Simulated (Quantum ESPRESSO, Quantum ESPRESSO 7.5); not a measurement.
## 2H-WSSe, 1 layer against a metal electrode: a series in the charge of the slab

What law, if any, do the results for 2H-WSSe, 1 layer against a metal electrode follow against the charge of the slab?

Calculated with Quantum ESPRESSO 7.5; plane-wave DFT, PBE, GBRV ultrasoft pseudopotentials (geometry by pw.x at PBE-D3(BJ), GBRV ultrasoft).

## Step 1: Set-up

The cell holds 3 atoms: 1 Se, 1 W and 1 S. Its edges and angles: a = 3.250 Å, b = 3.250 Å, c = 19.605 Å, α = 90.0°, β = 90.0°, γ = 120.0°. It derives from WSSe. Vacuum lies along c.

Set-up: The slab is relaxed neutral under PBE-D3(BJ), then held. ESM with bc3: vacuum below and a metal electrode about 6 Å above the top atoms. Fermi-Dirac smearing of 0.004 Ry and a dense mesh. Charges are set per cell from the starting area.

Members 2, 3, 4.5, 6, 7 and 8 took the same steps and show in the table alone.

This sheet is a model structure: its symmetry is held, and its stability is not tested here.

## Step 2: Relaxing cell and ions of the reference

What the set-up leaves free in this member is relaxed.

File ref.relax.in:

```
&control
  prefix = 'ref.relax'
  outdir = './out'
  pseudo_dir = './pseudo'
  nstep = 80
  forc_conv_thr = 0.0004
  calculation = 'vc-relax'
  etot_conv_thr = 1e-06
/
&system
  ibrav = 0
  nat = 3
  ntyp = 3
  ecutwfc = 50
  ecutrho = 250
  vdw_corr = 'grimme-d3'
  dftd3_version = 4
  occupations = 'smearing'
  smearing = 'fd'
  degauss = 0.004
/
&electrons
  conv_thr = 1e-09
  mixing_beta = 0.4
  electron_maxstep = 120
  mixing_mode = 'plain'
/
&ions
/
&cell
  cell_dofree = '2Dxy'
  press_conv_thr = 0.3
/
ATOMIC_SPECIES
  Se  78.9710  se_pbe_v1.uspp.F.UPF
  W   183.8400  w_pbe_v1.2.uspp.F.UPF
  S   32.0600  s_pbe_v1.4.uspp.F.UPF
CELL_PARAMETERS angstrom
  3.25000000000000 0.00000000000000 0.00000000000000
  -1.62500000000000 2.81458256229943 0.00000000000000
  0.00000000000000 0.00000000000000 19.60481280840027
ATOMIC_POSITIONS crystal
  Se  0.333333333300 0.666666666700 0.408063064829
  W   0.000000000000 0.000000000000 0.505524843873
  S   0.333333333300 0.666666666700 0.591936935171
K_POINTS automatic
  12 12 1 0 0 0
```

On the command line:

```console
OMP_NUM_THREADS=1 mpirun -n 4 pw.x -nk 4 -in ref.relax.in > ref.relax.out
```

What it wrote:

```text
Program PWSCF v.7.5 starts
[citation notice left out]

     Parallel version (MPI & OpenMP), running on       4 processor cores
     Number of MPI processes:                 4
     Threads/MPI process:                     1

     MPI processes distributed on     1 nodes
[...]
Current dimensions of program PWSCF are:
     Max number of different atomic species (ntypx) = 10
     Max number of k-points (npk) =  40000
     Max angular momentum in pseudopotentials (lmaxx) =  4
     Message from routine setup:
     using ibrav=0 with symmetry is DISCOURAGED, use correct ibrav instead

     K-points division:     npool     =       4
     Subspace diagonalization in iterative solution of the eigenvalue problem:
     a serial algorithm will be used

     G-vector sticks info
     --------------------
     sticks:   dense  smooth     PW     G-vecs:    dense   smooth      PW
     Sum         649     511    163                80851    57725    9565

     Using Slab Decomposition

     bravais-lattice index     =            0
     lattice parameter (alat)  =       6.1416  a.u.
     unit-cell volume          =    1210.1986 (a.u.)^3
     number of atoms/cell      =            3
     number of atomic types    =            3
     number of electrons       =        26.00
     number of Kohn-Sham states=           17
     kinetic-energy cutoff     =      50.0000  Ry
     charge density cutoff     =     250.0000  Ry
     scf convergence threshold =      1.0E-09
     mixing beta               =       0.4000
     number of iterations used =            8  plain     mixing
     energy convergence thresh.=      1.0E-06
     force convergence thresh. =      4.0E-04
     press convergence thresh. =      3.0E-01
     Exchange-correlation=  SLA  PW   PBX  PBC
                           (   1   4   3   4   0   0   0)
     nstep                     =           80

     celldm(1)=   6.141610  celldm(2)=   0.000000  celldm(3)=   0.000000
     celldm(4)=   0.000000  celldm(5)=   0.000000  celldm(6)=   0.000000

     crystal axes: (cart. coord. in units of alat)
               a(1) = (   1.000000   0.000000   0.000000 )
               a(2) = (  -0.500000   0.866025   0.000000 )
               a(3) = (   0.000000   0.000000   6.032250 )

     reciprocal axes: (cart. coord. in units 2 pi/alat)
               b(1) = (  1.000000  0.577350 -0.000000 )
               b(2) = (  0.000000  1.154701  0.000000 )
               b(3) = (  0.000000 -0.000000  0.165776 )

     PseudoPot. # 1 for Se read from file:
     ./pseudo/se_pbe_v1.uspp.F.UPF
     Pseudo is Ultrasoft + core correction, Zval =  6.0
     Generated by new atomic code, or converted to UPF format
     Using radial grid of  877 points,  6 beta functions with:
                l(1) =   0
                l(2) =   0
                l(3) =   1
                l(4) =   1
                l(5) =   2
                l(6) =   2
     Q(r) pseudized with  8 coefficients,  rinner =    1.300   1.300   1.300
                                                       1.300   1.300

     PseudoPot. # 2 for W  read from file:
     ./pseudo/w_pbe_v1.2.uspp.F.UPF
     Pseudo is Ultrasoft + core correction, Zval = 14.0
     Generated by new atomic code, or converted to UPF format
     Using radial grid of  923 points,  8 beta functions with:
                l(1) =   0
                l(2) =   0
                l(3) =   0
                l(4) =   1
                l(5) =   1
                l(6) =   2
                l(7) =   2
                l(8) =   3
     Q(r) pseudized with  6 coefficients,  rinner =    1.350   1.350   1.350
                                                       1.350   1.350   1.350
                                                       1.350

     PseudoPot. # 3 for S  read from file:
     ./pseudo/s_pbe_v1.4.uspp.F.UPF
     Pseudo is Ultrasoft + core correction, Zval =  6.0
     Generated by new atomic code, or converted to UPF format
     Using radial grid of  907 points,  6 beta functions with:
                l(1) =   0
                l(2) =   0
                l(3) =   1
                l(4) =   1
                l(5) =   2
                l(6) =   2
     Q(r) pseudized with  8 coefficients,  rinner =    1.300   1.300   1.300
                                                       1.300   1.300

     atomic species   valence    mass     pseudopotential
     Se                6.00    78.97100     Se( 1.00)
     W                14.00   183.84000     W ( 1.00)
     S                 6.00    32.06000     S ( 1.00)

      6 Sym. Ops. (no inversion) found

   Cartesian axes

     site n.     atom                  positions (alat units)
         1        Se     tau(   1) = (  -0.0000000   0.5773503   2.4615385  )
         2        W      tau(   2) = (   0.0000000   0.0000000   3.0494523  )
         3        S      tau(   3) = (  -0.0000000   0.5773503   3.5707116  )

     --------------------------------------------
     DFT-D3 Dispersion Correction (3-body terms):
     --------------------------------------------
       Reference C6 values for interpolation:

         atom   Coordination number   C6
         S          0.000           268.01
         S          0.995           261.99
         S          1.990           251.62
         Se         0.000           427.35
         Se         0.990           427.57
         Se         1.981           421.05
         W          0.000          1628.72
         W          1.929          1086.81
         W         10.915           796.19

       Values used:

         atom   Coordination number  R0_AB[au]  C6      C8
         Se         3.926            3.332    421.05  29958.36
         W          8.974            3.766    796.19 128250.55
         S          3.356            3.128    251.62  12327.25

         Molecular C6 ( Ry / a.u.^6 ) =      4169.08

     number of k points=    19  Fermi-Dirac smearing, width (Ry)=  0.0040
                       cart. coord. in units 2pi/alat
        k(    1) = (   0.0000000   0.0000000   0.0000000), wk =   0.0138889
        k(    2) = (   0.0000000   0.0962250   0.0000000), wk =   0.0833333
        k(    3) = (   0.0000000   0.1924501   0.0000000), wk =   0.0833333
        k(    4) = (   0.0000000   0.2886751   0.0000000), wk =   0.0833333
        k(    5) = (   0.0000000   0.3849002   0.0000000), wk =   0.0833333
        k(    6) = (   0.0000000   0.4811252   0.0000000), wk =   0.0833333
        k(    7) = (   0.0000000  -0.5773503   0.0000000), wk =   0.0416667
        k(    8) = (   0.0833333   0.1443376   0.0000000), wk =   0.0833333
[...]
DFT-D3 Dispersion         =      -0.06801382 Ry

     convergence has been achieved in  10 iterations

     negative rho (up, down):  6.584E-02 0.000E+00

     Forces acting on atoms (cartesian axes, Ry/au):

     atom    1 type  1   force =     0.00000000    0.00000000    0.07740697
     atom    2 type  2   force =     0.00000000    0.00000000   -0.00774716
     atom    3 type  3   force =     0.00000000    0.00000000   -0.06965981

     Total force =     0.104424     Total SCF correction =     0.000082

     Computing stress (Cartesian axis) and pressure

     negative rho (up, down):  6.584E-02 0.000E+00
          total   stress  (Ry/bohr**3)                   (kbar)     P=      -35.07
  -0.00015181   0.00000000   0.00000000          -22.33        0.00        0.00
   0.00000000  -0.00015181   0.00000000            0.00      -22.33        0.00
   0.00000000  -0.00000000  -0.00041164            0.00       -0.00      -60.55

     Energy error            =      2.0E-02 Ry
     Gradient error          =      7.7E-02 Ry/Bohr
     Cell gradient error     =      2.2E+01 kbar

     number of scf cycles    =   2
     number of bfgs steps    =   1

     enthalpy           old  =    -227.0242225915 Ry
     enthalpy           new  =    -227.0446296364 Ry

     CASE: enthalpy          _new < enthalpy          _old

     new trust radius        =       0.1151667809 bohr
     new conv_thr            =       0.0000000010 Ry

     new unit-cell volume =   1183.04722 a.u.^3 (   175.30951 Ang^3 )
     density =      2.79303 g/cm^3

CELL_PARAMETERS (angstrom)
   3.213335504   0.000000000   0.000000000
  -1.606667752   2.782830177   0.000000000
   0.000000000   0.000000000  19.604812808

ATOMIC_POSITIONS (crystal)
Se               0.3333333333        0.6666666667        0.4139976760
W                0.0000000000        0.0000000000        0.5050133244
S                0.3333333333        0.6666666667        0.5865138434

[...]
NEW-OLD atomic charge density approx. for the potential
     New effective cutoffs (rho, wfc):  255.46   51.12

     Check: negative core charge=   -0.000001

     negative rho (up, down):  6.618E-02 0.000E+00

     total cpu time spent up to now is       45.5 secs

     per-process dynamical memory:    97.8 Mb

     Self-consistent Calculation

     iteration #  1     ecut=    50.00 Ry     beta= 0.40
     Davidson diagonalization with overlap
     ethr =  1.00E-06,  avg # of iterations = 10.0

     negative rho (up, down):  6.617E-02 0.000E+00

     total cpu time spent up to now is       48.3 secs

     total energy              =    -227.05731056 Ry
     estimated scf accuracy    <       0.00302164 Ry

[...]
iteration # 10     ecut=    50.00 Ry     beta= 0.40
[...]
negative rho (up, down):  6.614E-02 0.000E+00

[...]
End of self-consistent calculation

[...]
the Fermi energy is     0.7412 ev

!    total energy              =    -227.05845276 Ry
     estimated scf accuracy    <          3.8E-10 Ry
     smearing contrib. (-TS)   =      -0.00000000 Ry
     internal energy E=F+TS    =    -227.05845276 Ry

     The total energy is F=E-TS. E is the sum of the following terms:
     one-electron contribution =   -1023.74476869 Ry
     hartree contribution      =     512.19366575 Ry
     xc contribution           =     -79.38626730 Ry
     ewald contribution        =     363.94869300 Ry
     DFT-D3 Dispersion         =      -0.06977551 Ry

     convergence has been achieved in  10 iterations

     negative rho (up, down):  6.614E-02 0.000E+00

     Forces acting on atoms (cartesian axes, Ry/au):

     atom    1 type  1   force =    -0.00000000    0.00000000    0.03933116
     atom    2 type  2   force =    -0.00000000    0.00000000   -0.00336909
     atom    3 type  3   force =     0.00000000    0.00000000   -0.03596207

     Total force =     0.053400     Total SCF correction =     0.000081

     Computing stress (Cartesian axis) and pressure

     negative rho (up, down):  6.614E-02 0.000E+00
          total   stress  (Ry/bohr**3)                   (kbar)     P=      -15.71
  -0.00005624   0.00000000   0.00000000           -8.27        0.00        0.00
   0.00000000  -0.00005624   0.00000000            0.00       -8.27        0.00
   0.00000000   0.00000000  -0.00020795            0.00        0.00      -30.59

     Energy error            =      1.4E-02 Ry
     Gradient error          =      3.9E-02 Ry/Bohr
     Cell gradient error     =      8.3E+00 kbar

     number of scf cycles    =   3
     number of bfgs steps    =   2

     enthalpy           old  =    -227.0446296364 Ry
     enthalpy           new  =    -227.0584527597 Ry

     CASE: enthalpy          _new < enthalpy          _old

     new trust radius        =       0.1155985634 bohr
     new conv_thr            =       0.0000000010 Ry

     new unit-cell volume =   1172.07501 a.u.^3 (   173.68360 Ang^3 )
     density =      2.81918 g/cm^3

CELL_PARAMETERS (angstrom)
   3.198399708   0.000000000   0.000000000
  -1.599199854   2.769895398   0.000000000
   0.000000000   0.000000000  19.604812808

ATOMIC_POSITIONS (crystal)
Se               0.3333333333        0.6666666667        0.4171179366
W                0.0000000000        0.0000000000        0.5047320796
S                0.3333333333        0.6666666667        0.5836748276

[...]
NEW-OLD atomic charge density approx. for the potential
     New effective cutoffs (rho, wfc):  257.80   51.60

     Check: negative core charge=   -0.000001

     negative rho (up, down):  6.645E-02 0.000E+00

     total cpu time spent up to now is       64.8 secs

     per-process dynamical memory:    97.8 Mb

[...]
!    total energy              =    -227.06219835 Ry
[...]
Total force =     0.008714     Total SCF correction =     0.000053
[...]
number of bfgs steps    =   3
[...]
new trust radius        =       0.0179563993 bohr
[...]
!    total energy              =    -227.06241680 Ry
[...]
Total force =     0.002985     Total SCF correction =     0.000032
[...]
number of bfgs steps    =   4
[...]
new trust radius        =       0.0070719491 bohr
[...]
!    total energy              =    -227.06248433 Ry
[...]
Total force =     0.003585     Total SCF correction =     0.000010
[...]
number of bfgs steps    =   5
[...]
new trust radius        =       0.0077791440 bohr
[...]
!    total energy              =    -227.06255148 Ry
[...]
Total force =     0.003073     Total SCF correction =     0.000018
[...]
number of bfgs steps    =   6
[...]
new trust radius        =       0.0116687161 bohr
[...]
!    total energy              =    -227.06262024 Ry
[...]
Total force =     0.001700     Total SCF correction =     0.000026
[...]
number of bfgs steps    =   7
[...]
new trust radius        =       0.0118014984 bohr
[...]
!    total energy              =    -227.06264429 Ry
[...]
Total force =     0.000053     Total SCF correction =     0.000029
[...]
number of bfgs steps    =   8
[...]
new trust radius        =       0.0000431372 bohr
[...]
!    total energy              =    -227.06264430 Ry
[...]
Total force =     0.000028     Total SCF correction =     0.000006
[...]
Self-consistent Calculation

     iteration #  1     ecut=    50.00 Ry     beta= 0.40
[...]
[key lines of the parts left out:]
the Fermi energy is     0.7527 ev
convergence has been achieved in   5 iterations
```

Run time: 3.4 min. Hardware: 4 MPI ranks of Intel Xeon at 2.60GHz (Ice Lake), shared host; peak memory 1 GiB; 14 min of CPU time.

Relaxation path:

| step | energy less that of the first step (eV) | largest force (eV/Å) | volume (Å³) |
| --- | --- | --- | --- |
| 1 | 0.0000 | 2.6919 | 179.33 |
| 2 | -0.2777 | 1.9902 | 177.31 |
| 3 | -0.4657 | 1.0112 | 175.31 |
| 4 | -0.5167 | 0.1829 | 173.68 |
| 5 | -0.5197 | 0.0556 | 174.25 |
| 6 | -0.5206 | 0.0710 | 174.61 |
| 7 | -0.5215 | 0.0618 | 175.00 |
| 8 | -0.5224 | 0.0345 | 175.60 |
| 9 | -0.5228 | 0.0011 | 176.20 |
| 10 | -0.5228 | 0.0005 | 176.20 |
| 11 | -0.5218 | 0.0007 | 176.20 |

| cell as run | before | after | change |
| --- | --- | --- | --- |
| a (Å) | 3.250 | 3.221 | -0.9 % |
| b (Å) | 3.250 | 3.221 | -0.9 % |

The atoms that moved most (Å, along periodic axes as changes of fractional coordinates times the final cell, across vacuum about the mean position):

| atom | dx | dy | dz | length |
| --- | --- | --- | --- | --- |
| Se1 | 0.000 | 0.000 | 0.178 | 0.178 |
| S3 | 0.000 | 0.000 | -0.164 | 0.164 |
| W2 | 0.000 | 0.000 | -0.014 | 0.014 |

Final coordinates:

```xyz
3
Lattice="3.2215 0.0000 0.0000 -1.6107 2.7899 0.0000 0.0000 0.0000 19.6048" Properties=species:S:1:pos:R:3
Se    0.0000    1.8599    8.1777
W     0.0000    0.0000    9.8971
S     0.0000    1.8599   11.4408
```

 The last row is no step: it is a fresh SCF in the final cell with a new plane-wave basis, +1 meV from the row before.

Read from the output:

| Quantity | Value |
| --- | --- |
| free energy | -3089.3437 eV |
| Fermi energy | 0.7526 eV |

[end of part 1 of 2]

[Logs are printed without paths, hosts, clocks, repeated set-up lines and the standing remarks that a program may print on its own settings, such as how far it seeks lower states.]

[Hosts, paths, dates, database ids (printed as entryN), source tags and the programs' standing remarks are cut or masked in the printed files.]

[Maps of the electrostatic potential energy from the unnamed code leave out the sawtooth potential of an applied field or a dipole correction, so their vacuum need not be flat; planar profiles and work functions include it.]
